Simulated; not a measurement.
Entries from a set of simulations; values are calculated unless marked as measured.

Vibrations at Al_Ca in CaO (Fm-3m). The cell holds 64 atoms: 31 Ca, 32 O and 1 Al. Its edges and angles: a = 9.660 Å, b = 9.660 Å, c = 9.660 Å, α = 90.0°, β = 90.0°, γ = 90.0°. It derives from CaO (space group Fm-3m). Nearest the centre at fractional (0.500, 0.500, 0.500): Al57 at 0.44 Å, O46 at 1.84 Å, O62 at 1.85 Å, O61 at 2.16 Å, O31 at 2.16 Å, O63 at 2.59 Å, O53 at 2.59 Å, Ca51 at 3.35 Å. The cell carries charge +1. The calculation used plane-wave PAW DFT, PBE; finite-displacement force constants among the atoms nearest to a defect, the others at rest; PAW set soft_1, with cutoff 420 eV, 1×1×1 k-mesh, smearing width 0.01 eV, host energy dense -1193.86 eV/atom, host miss at planned k 0.0410341 eV/atom, planned k 1x1x1 Gamma-centred, sites displaced 5, PAW set soft 1, cell from the host's, relaxed in a run of its own. The atoms displaced is 5, the highest modes are 536, 523, 499, 463 cm⁻¹ and the highest mode lies on are 4 O atoms, share 0.95. It took 1 run, 2.6 min in all on 4 threads of Arm Neoverse V1, shared host (the runs of this entry). The highest mode among the displaced atoms lies at 536 cm⁻¹, with a share of 0.95 on 4 O atoms. No mode lies more than 3 % above the host's highest zone-centre mode (537 cm⁻¹, from a linear-response run of the host's unit cell, which may be at another functional or a lower cutoff, so it is good to some per cent); those near or below it would mix with host modes that the held atoms shut out, so they aren't local modes for certain. The cell carries charge +1 in a uniform background. One k-point samples the zone, so gaps and level spacings can miss the band edges. The program's warnings: structure snapped to symmetry. Limits: harmonic modes at zero temperature, the far atoms held, one cell of 64 atoms sampled at the zone centre, and PBE's own bond lengths, which move frequencies by a few per cent.

[Hosts, paths, dates, database ids (printed as entryN), source tags and the programs' standing remarks are cut or masked in the printed files.]
